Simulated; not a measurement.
# The valence band of Na2MgMnP2O7F3 as photoemission sees it, part 2 of 3

Wanted: projected DOS of Na2MgMnP2O7F3, weighted into photoemission and X-ray emission spectra, at several levels of theory.

DFT, PBE, plane-wave PAW, default files, scalar-relativistic (the session's first sound run).

So far. Step 2 (The base run): At this level the gap is 1.18 eV on the path.

### Step 3. With a Hubbard U

This step: DFT, PBE+U, plane-wave PAW, default files, scalar-relativistic.

Semilocal functionals spread d and f electrons too much; a Hubbard U localises them.

File input.yaml:

```yaml
crystal:
  lattice:
    - [4.8325424116, 0.0, 0.0]
    - [-1.45406914, 5.4221184018, 0.0]
    - [-0.3802246942, -2.3615061507, 8.1128866003]
  atoms:
    - { symbol: Mn, position: [0.581064, 0.505565, 0.179446], spin: 4.0 }
    - { symbol: P, position: [0.196398, 0.731773, 0.445302] }
    - { symbol: P, position: [0.902796, 0.203283, 0.875002] }
    - { symbol: Mg, position: [0.350682, 0.35207, 0.660676] }
    - { symbol: Na, position: [0.256072, 0.855815, 0.998389] }
    - { symbol: Na, position: [0.86638, 0.111138, 0.317804] }
    - { symbol: F, position: [0.707837, 0.253515, 0.720545] }
    - { symbol: F, position: [0.776575, 0.770346, 0.093781] }
    - { symbol: F, position: [0.315943, 0.218432, 0.213942] }
    - { symbol: O, position: [0.175893, 0.010379, 0.508883] }
    - { symbol: O, position: [0.920132, 0.935273, 0.819196] }
    - { symbol: O, position: [0.898674, 0.543724, 0.366389] }
    - { symbol: O, position: [0.322308, 0.632487, 0.576605] }
    - { symbol: O, position: [0.404031, 0.74876, 0.304241] }
    - { symbol: O, position: [0.720582, 0.254838, 0.016207] }
    - { symbol: O, position: [0.185498, 0.412704, 0.881879] }
magnetization:
  spin_polarized: true
kpoints:
  mp_grid: { grid: [6, 4, 4] }
  band_path:
    path:
      - [[0.0, 0.0, 0.0], [-0.5, 0.0, 0.0]]
      - [[0.0, 0.0, -0.5], [0.0, 0.0, 0.0], [0.0, -0.5, 0.0]]
      - [[0.5, -0.5, 0.5], [0.0, 0.0, 0.0], [0.0, -0.5, 0.5]]
      - [[0.5, -0.5, 0.0], [0.0, 0.0, 0.0], [-0.5, 0.0, 0.5]]
    npoints: 8
scf:
  occupations: { method: fermi_dirac, width: 0.02 }
  n_extra_bands: 36
hamiltonian:
  xc: pbe
  pseudopotentials: { kind: paw }
  hubbard: [{ species: Mn, l: d, u_eff: 3.9 }]
output:
  forces: true
  stress: true
  dos:
    projected: true
    de: 0.05
    e_range: [-30, 12]
    nscf_kmesh: { grid: [8, 8, 6] }
  fatbands: true
```

Started as:

```sh
dft run input.yaml --threads 4 --pin off --max-ram 8192MiB --backend cpu --events-out ev --progress --plain --runs-dir out
```

The job ended after 14 min (4 threads of Arm Neoverse N1, shared host; peak memory 4.6 GiB).

This step gave:

```
free energy                                    : -16714.3032 eV
Fermi energy                                   : 4.224 eV
absolute magnetization                         : 4.336 μB
pressure                                       : 0.07396 GPa
gap on the k-mesh                              : 1.507 eV
share of occupied states in no projected shell : 0.0097 of the occupied states in the window
gap on the path                                : 1.507 eV
least direct gap on the path                   : 1.531 eV
```

The electronic bands at the labelled points (eV, zero at the valence-band maximum; # counts the bands kept):

| point | up #31 | up #32 | up #33 | up #34 | down #27 | down #28 | down #29 | down #30 |
| --- | --- | --- | --- | --- | --- | --- | --- | --- |
| Γ | -0.81 | -0.57 | -0.54 | -0.22 | -0.85 | -0.66 | -0.55 | -0.54 |
| halfway | -0.84 | -0.60 | -0.46 | -0.14 | -0.85 | -0.66 | -0.59 | -0.52 |
| X | -0.82 | -0.63 | -0.39 | -0.04 | -0.85 | -0.66 | -0.62 | -0.52 |
| jump to Y | -0.86 | -0.66 | -0.53 | -0.20 | -0.90 | -0.67 | -0.59 | -0.51 |
| halfway | -0.82 | -0.63 | -0.54 | -0.21 | -0.87 | -0.66 | -0.58 | -0.52 |
| Γ | -0.81 | -0.57 | -0.54 | -0.22 | -0.85 | -0.66 | -0.55 | -0.54 |
| halfway | -0.85 | -0.67 | -0.51 | -0.24 | -0.89 | -0.68 | -0.64 | -0.50 |
| Z | -0.90 | -0.75 | -0.48 | -0.26 | -0.90 | -0.79 | -0.66 | -0.46 |
| jump to R2 | -0.91 | -0.79 | -0.39 | 0.00 | -0.85 | -0.82 | -0.63 | -0.51 |
| halfway | -0.86 | -0.65 | -0.46 | -0.15 | -0.88 | -0.68 | -0.62 | -0.52 |
| Γ | -0.81 | -0.57 | -0.54 | -0.22 | -0.85 | -0.66 | -0.55 | -0.54 |
| halfway | -0.83 | -0.61 | -0.53 | -0.23 | -0.92 | -0.68 | -0.58 | -0.51 |
| T2 | -0.85 | -0.66 | -0.50 | -0.25 | -0.99 | -0.70 | -0.61 | -0.48 |
| jump to U2 | -0.93 | -0.70 | -0.32 | -0.02 | -1.00 | -0.73 | -0.52 | -0.50 |
| halfway | -0.83 | -0.72 | -0.45 | -0.14 | -0.85 | -0.72 | -0.62 | -0.51 |
| Γ | -0.81 | -0.57 | -0.54 | -0.22 | -0.85 | -0.66 | -0.55 | -0.54 |
| halfway | -0.80 | -0.66 | -0.46 | -0.12 | -0.86 | -0.68 | -0.60 | -0.52 |
| V2 | -0.82 | -0.62 | -0.38 | -0.02 | -0.90 | -0.64 | -0.57 | -0.53 |

Of the projections kept (Mn s, Mn d, P s, P p, Mg s, Na s, F p, O s, O p, not projected), the largest for each band there; the rest of the weight can lie on other orbitals:

| point | up #31 | up #32 | up #33 | up #34 | down #27 | down #28 | down #29 | down #30 |
| --- | --- | --- | --- | --- | --- | --- | --- | --- |
| Γ | O p 0.90 | O p 0.95 | O p 0.96 | O p 0.81 | O p 0.93 | O p 0.95 | O p 0.97 | O p 0.97 |
| X | O p 0.91 | O p 0.95 | O p 0.88 | O p 0.85 | O p 0.94 | O p 0.94 | O p 0.95 | O p 0.94 |
| Y | O p 0.92 | O p 0.93 | O p 0.97 | O p 0.81 | O p 0.94 | O p 0.96 | O p 0.95 | O p 0.96 |
| Γ | O p 0.90 | O p 0.95 | O p 0.96 | O p 0.81 | O p 0.93 | O p 0.95 | O p 0.97 | O p 0.97 |
| Z | O p 0.92 | O p 0.90 | O p 0.97 | O p 0.81 | O p 0.94 | O p 0.94 | O p 0.95 | O p 0.98 |
| R2 | O p 0.87 | O p 0.95 | O p 0.89 | O p 0.86 | O p 0.93 | O p 0.95 | O p 0.95 | O p 0.93 |

The DOS has structure finer than the step of the table below, so its rows give means over 1 eV, whole bins alone (the curve runs from -26.3 to 12.7 eV). Peaks (eV: height): total -24.8: 20, -21.3: 42.6, -21.1: 34.2, -17.9: 20; O 2p -2.1: 13.3, -1.8: 12.0, -0.9: 12.9, -0.7: 16.2; F 2p -9.1: 7.49, -3.7: 6.32, -3.3: 9.52, -3.0: 6.26; Mn 3d -6.0: 2.66, 1.6: 3.47, 4.0: 9.18, 4.3: 6.94; P 3p -18.6: 3.65, -17.9: 3.88, -17.5: 2.82, 9.8: 2.95.

* holds the states left over by the projection beside any projected weight of its own, shared among the starred shells. DOS against E, zero at the valence-band maximum; means over each step; 7 of 15 lines; values in states/eV/cell:

| E (eV) | total | O 2p | F 2p | Mn 3d | P 3p | O 2s | P 3s |
| --- | --- | --- | --- | --- | --- | --- | --- |
| -25 | 2.00 | 0.0128 | 0.0141 | 9.9e-5 | 0.106 | 0.0204 | 0.0951 |
| -24 | 0 | 0 | 0 | 0 | 0 | 0 | 0 |
| -23 | 0 | 0 | 0 | 0 | 0 | 0 | 0 |
| -22 | 4.00 | 0.00497 | 0.00697 | 0.0466 | 0.00524 | 0.00636 | 0.00110 |
| -21 | 12.0 | 0.00977 | 0.0107 | 0.00725 | 0.00871 | 0.0548 | 0.0116 |
| -20 | 4.00 | 0.302 | 0.0109 | 0.0152 | 0.0511 | 2.45 | 0.896 |
| -19 | 1.67 | 0.0336 | 0.00171 | 0.00831 | 0.306 | 1.27 | 0.00142 |
| -18 | 5.08 | 0.116 | 0.00275 | 0.0227 | 0.885 | 3.91 | 0.0201 |
| -17 | 3.25 | 0.0524 | 4.3e-4 | 0.0133 | 0.542 | 2.57 | 1.0e-3 |
| -16 | 0 | 0 | 0 | 0 | 0 | 0 | 0 |
| -15 | 0 | 0 | 0 | 0 | 0 | 0 | 0 |
| -14 | 0 | 0 | 0 | 0 | 0 | 0 | 0 |
| -13 | 0 | 0 | 0 | 0 | 0 | 0 | 0 |
| -12 | 0 | 0 | 0 | 0 | 0 | 0 | 0 |
| -11 | 0 | 0 | 0 | 0 | 0 | 0 | 0 |
| -10 | 0 | 0 | 0 | 0 | 0 | 0 | 0 |
| -9 | 2.00 | 0.338 | 0.986 | 0.0200 | 0.114 | 0.233 | 0.187 |
| -8 | 1.95 | 1.08 | 0.0615 | 0.103 | 0.0262 | 0.356 | 0.229 |
| -7 | 2.05 | 0.999 | 0.450 | 0.0898 | 0.188 | 0.173 | 0.0694 |
| -6 | 6.27 | 2.21 | 2.21 | 0.863 | 0.490 | 0.296 | 0.0313 |
| -5 | 10.2 | 4.18 | 2.96 | 1.73 | 0.642 | 0.359 | 0.0163 |
| -4 | 6.94 | 2.72 | 3.11 | 0.476 | 0.223 | 0.177 | 0.00960 |
| -3 | 11.2 | 5.62 | 4.31 | 0.444 | 0.290 | 0.150 | 0.0118 |
| -2 | 12.7 | 8.77 | 2.56 | 0.780 | 0.171 | 0.0648 | 0.00488 |
| -1 | 8.23 | 7.46 | 0.214 | 0.270 | 0.0712 | 0.0445 | 0.00258 |
| 0 | 2.49 | 2.23 | 0.0549 | 0.155 | 0.00470 | 0.00650 | 3.3e-4 |
| 1 | 0.110 | 0.0256 | 0.0203 | 0.0576 | 5.3e-4 | 0.00294 | 4.0e-4 |
| 2 | 0.890 | 0.205 | 0.169 | 0.461 | 0.00453 | 0.0230 | 0.00282 |
| 3 | 0 | 0 | 0 | 0 | 0 | 0 | 0 |
| 4 | 5.03 | 0.259 | 0.217 | 4.21 | 0.0372 | 0.0833 | 0.0266 |
| 5 | 0.721 | 0.0535 | 0.0145 | 0.0501 | 0.00846 | 0.0915 | 0.0630 |
| 6 | 1.57 | 0.155 | 0.0340 | 0.0268 | 0.0861 | 0.134 | 0.173 |
| 7 | 3.13 | 0.386 | 0.0899 | 0.0241 | 0.616 | 0.184 | 0.262 |
| 8 | 4.90 | 0.508 | 0.127 | 0.0207 | 0.862 | 0.232 | 0.352 |
| 9 | 6.43 | 0.643 | 0.0915 | 0.0169 | 1.18 | 0.245 | 0.418 |
| 10 | 8.15 | 0.996 | 0.0604 | 0.0198 | 2.01 | 0.261 | 0.368 |
| 11 | 7.23 | 0.705 | 0.0405 | 0.0167 | 1.00 | 0.122 | 0.389 |
| 12 | 5.38 | 0.241 | 0.0205 | 0.00718 | 0.314 | 0.0417 | 0.112 |

Side by side:

| quantity | this run | base run | difference |
| --- | --- | --- | --- |
| gap on the path (eV) | 1.5074 | 1.1845 | 0.323 |
| least direct gap on the path (eV) | 1.5311 | 1.2106 | 0.321 |
| gap on the k-mesh (eV) | 1.5074 | 1.1845 | 0.323 |

The two runs differ clearly in the gap on the k-mesh: 1.51 eV against 1.18 eV.

### Step 4. With r²SCAN

This step: DFT, r2SCAN, plane-wave PAW, default files, scalar-relativistic.

The run is repeated with r²SCAN on the same cell, to see how much the levels hang on the functional.

input.yaml, as its differences from that of step 3:

```diff
@@ -37,5 +37,4 @@
 hamiltonian:
-  xc: pbe
+  xc: r2scan
   pseudopotentials: { kind: paw }
-  hubbard: [{ species: Mn, l: d, u_eff: 3.9 }]
 output:
```

The job ended after 22 min (4 threads; peak memory 4.6 GiB; 88 min of CPU time).

This step gave:

* free energy: -16749.7806 eV
* Fermi energy: 4.202 eV
* absolute magnetization: 4.237 μB
* pressure: -4.933 GPa
* gap on the k-mesh: 1.556 eV
* share of occupied states in no projected shell: 0.0096 of the occupied states in the window
* gap on the path: 1.556 eV
* least direct gap on the path: 1.587 eV

The electronic bands at the labelled points (eV, zero at the valence-band maximum; # counts the bands kept):

| point | up #31 | up #32 | up #33 | up #34 | down #27 | down #28 | down #29 | down #30 |
| --- | --- | --- | --- | --- | --- | --- | --- | --- |
| Γ | -1.13 | -0.97 | -0.94 | -0.13 | -1.27 | -1.10 | -0.99 | -0.97 |
| halfway | -1.20 | -1.01 | -0.73 | -0.09 | -1.27 | -1.10 | -1.01 | -0.97 |
| X | -1.19 | -1.05 | -0.60 | -0.03 | -1.26 | -1.10 | -1.04 | -0.98 |
| jump to Y | -1.18 | -1.04 | -0.93 | -0.13 | -1.31 | -1.10 | -1.03 | -0.95 |
| halfway | -1.15 | -1.02 | -0.93 | -0.13 | -1.29 | -1.10 | -1.01 | -0.95 |
| Γ | -1.13 | -0.97 | -0.94 | -0.13 | -1.27 | -1.10 | -0.99 | -0.97 |
| halfway | -1.17 | -1.01 | -0.93 | -0.14 | -1.32 | -1.11 | -1.07 | -0.93 |
| Z | -1.24 | -1.02 | -0.91 | -0.15 | -1.32 | -1.23 | -1.10 | -0.90 |
| jump to R2 | -1.25 | -1.19 | -0.60 | 0.00 | -1.26 | -1.24 | -1.08 | -0.97 |
| halfway | -1.18 | -1.06 | -0.73 | -0.10 | -1.31 | -1.10 | -1.05 | -0.97 |
| Γ | -1.13 | -0.97 | -0.94 | -0.13 | -1.27 | -1.10 | -0.99 | -0.97 |
| halfway | -1.09 | -1.02 | -0.93 | -0.14 | -1.35 | -1.12 | -1.01 | -0.95 |
| T2 | -1.06 | -1.05 | -0.92 | -0.14 | -1.43 | -1.14 | -1.03 | -0.91 |
| jump to U2 | -1.19 | -1.09 | -0.56 | -0.03 | -1.44 | -1.16 | -0.97 | -0.95 |
| halfway | -1.20 | -1.09 | -0.73 | -0.09 | -1.26 | -1.15 | -1.07 | -0.96 |
| Γ | -1.13 | -0.97 | -0.94 | -0.13 | -1.27 | -1.10 | -0.99 | -0.97 |
| halfway | -1.15 | -1.06 | -0.75 | -0.07 | -1.27 | -1.12 | -1.03 | -0.96 |
| V2 | -1.14 | -1.02 | -0.59 | -0.02 | -1.33 | -1.07 | -1.03 | -0.96 |

Of the projections kept (Mn s, Mn d, P s, P p, Mg s, Na s, F p, O s, O p, not projected), the largest for each band there; the rest of the weight can lie on other orbitals:

| point | up #31 | up #32 | up #33 | up #34 | down #27 | down #28 | down #29 | down #30 |
| --- | --- | --- | --- | --- | --- | --- | --- | --- |
| Γ | O p 0.82 | O p 0.93 | O p 0.79 | O p 0.48 | O p 0.93 | O p 0.95 | O p 0.97 | O p 0.97 |
| X | O p 0.81 | O p 0.93 | O p 0.74 | O p 0.53 | O p 0.95 | O p 0.93 | O p 0.96 | O p 0.93 |
| Y | O p 0.80 | O p 0.88 | O p 0.80 | O p 0.48 | O p 0.95 | O p 0.96 | O p 0.95 | O p 0.96 |
| Γ | O p 0.82 | O p 0.93 | O p 0.79 | O p 0.48 | O p 0.93 | O p 0.95 | O p 0.97 | O p 0.97 |
| Z | O p 0.63 | O p 0.74 | O p 0.85 | O p 0.47 | O p 0.94 | O p 0.94 | O p 0.94 | O p 0.98 |
| R2 | O p 0.85 | O p 0.82 | O p 0.73 | O p 0.55 | O p 0.93 | O p 0.96 | O p 0.95 | O p 0.93 |

Maxima picked by a test of local sharpness, so broad peaks and shoulders can be missing; peaks within 0.45 eV of a curve's cut are left out. Valence peaks, by row, the first 40 of 60 rows:

| photon energy (eV) | binding energy (eV) | height (% of the maximum within 13 eV) | main shell | its share (%) |
| --- | --- | --- | --- | --- |
| 21.2 | 9.716 | 12.23 | F 2p | 58.06 |
| 21.2 | 8.316 | 17.03 | O 2p | 91.41 |
| 21.2 | 7.566 | 19.89 | O 2p | 74.8 |
| 21.2 | 5.666 | 65.5 | O 2p | 70.19 |
| 21.2 | 3.916 | 61.41 | O 2p | 49.09 |
| 21.2 | 2.616 | 100 | O 2p | 90.26 |
| 21.2 | 1.716 | 55.04 | O 2p | 88.75 |
| 21.2 | 1.116 | 98.95 | O 2p | 96.37 |
| 21.2 | 0.06601 | 15.6 | O 2p | 82.1 |
| 60 | 26.57 | 6.038 | F 2s | 78.89 |
| 60 | 22.22 | 90.84 | Na 2p | 94.64 |
| 60 | 19.02 | 26.14 | O 2s | 84.43 |
| 60 | 9.716 | 19.79 | F 2p | 65.25 |
| 60 | 8.316 | 19.72 | O 2p | 70.55 |
| 60 | 7.566 | 23.7 | O 2p | 56.1 |
| 60 | 5.666 | 80.3 | O 2p | 51.17 |
| 60 | 3.916 | 87.03 | F 2p | 61.63 |
| 60 | 2.616 | 100 | O 2p | 80.66 |
| 60 | 1.116 | 95.79 | O 2p | 88.95 |
| 60 | 0.06601 | 21.07 | O 2p | 54.32 |
| 400 | 26.57 | 56.96 | F 2s | 91.06 |
| 400 | 23.62 | 137.6 | F 2s | 79.09 |
| 400 | 22.22 | 312.8 | Na 2p | 88.58 |
| 400 | 19.97 | 81.12 | O 2s | 81.61 |
| 400 | 19.02 | 169.8 | O 2s | 91.18 |
| 400 | 9.716 | 35.41 | F 2p | 38.66 |
| 400 | 8.316 | 36.39 | O 2s | 45.02 |
| 400 | 7.566 | 32.89 | O 2p | 26.45 |
| 400 | 5.666 | 100 | F 2p | 31.71 |
| 400 | 3.916 | 98.49 | F 2p | 57.74 |
| 400 | 2.966 | 84.41 | O 2p | 54.04 |
| 400 | 2.616 | 83.76 | O 2p | 63.01 |
| 400 | 1.366 | 86.79 | Mn 3d | 45.92 |
| 400 | 0.06601 | 35.8 | Mn 3d | 69.88 |
| 1487 | 26.57 | 166.4 | F 2s | 93.9 |
| 1487 | 23.67 | 361.2 | F 2s | 91.7 |
| 1487 | 22.17 | 318.5 | Na 2p | 66.37 |
| 1487 | 21.47 | 291.1 | O 2s | 59.25 |
| 1487 | 19.92 | 198.2 | O 2s | 89.73 |
| 1487 | 19.02 | 435.2 | O 2s | 95.09 |

Spectra as before, but with a recipe of its own (widths, and in some runs the light), which changes peak heights and what is resolved: Gaussian 0.3 eV, Lorentzian 0.05 eV plus 0.03 times the binding energy, linear light, analyser at 10°, Fermi edge at 20 K; some photon energies differ too.

The two runs compared:

| quantity | this run | base run | difference |
| --- | --- | --- | --- |
| gap on the path (eV) | 1.5562 | 1.1845 | 0.372 |
| least direct gap on the path (eV) | 1.5866 | 1.2106 | 0.376 |
| gap on the k-mesh (eV) | 1.5562 | 1.1845 | 0.372 |

The two runs differ clearly in the gap on the k-mesh: 1.56 eV against 1.18 eV.

At this level the gap is 1.56 eV on the path.

### Step 5. With PBEsol

This step: DFT, PBEsol, plane-wave PAW, default files, scalar-relativistic.

The run is repeated with PBEsol on the same cell, to see how much the levels hang on the functional.

input.yaml, as its differences from that of step 4:

```diff
@@ -37,3 +37,3 @@
 hamiltonian:
-  xc: r2scan
+  xc: pbesol
   pseudopotentials: { kind: paw }
```

Wall time 14 min (4 threads); peak memory 3.4 GiB.

This step gave:

| Item | Value |
| --- | --- |
| free energy | -16551.5198 eV |
| Fermi energy | 4.572 eV |
| absolute magnetization | 4.183 μB |
| pressure | -3.462 GPa |
| gap on the k-mesh | 1.112 eV |
| share of occupied states in no projected shell | 0.0099 of the occupied states in the window |
| gap on the path | 1.113 eV |
| least direct gap on the path | 1.139 eV |

(Continued in part 3 of 3.)

[Logs are printed without paths, hosts, clocks, repeated set-up lines and the standing remarks that a program may print on its own settings, such as how far it seeks lower states.]

[Hosts, paths, dates, database ids (printed as entryN), source tags and the programs' standing remarks are cut or masked in the printed files.]

[Maps of the electrostatic potential energy from the program leave out the sawtooth potential of an applied field or a dipole correction, so their vacuum need not be flat; work functions include it.]

[Peak lists hold at most the 14 tallest peaks of each spectrum; further lines can be left out.]
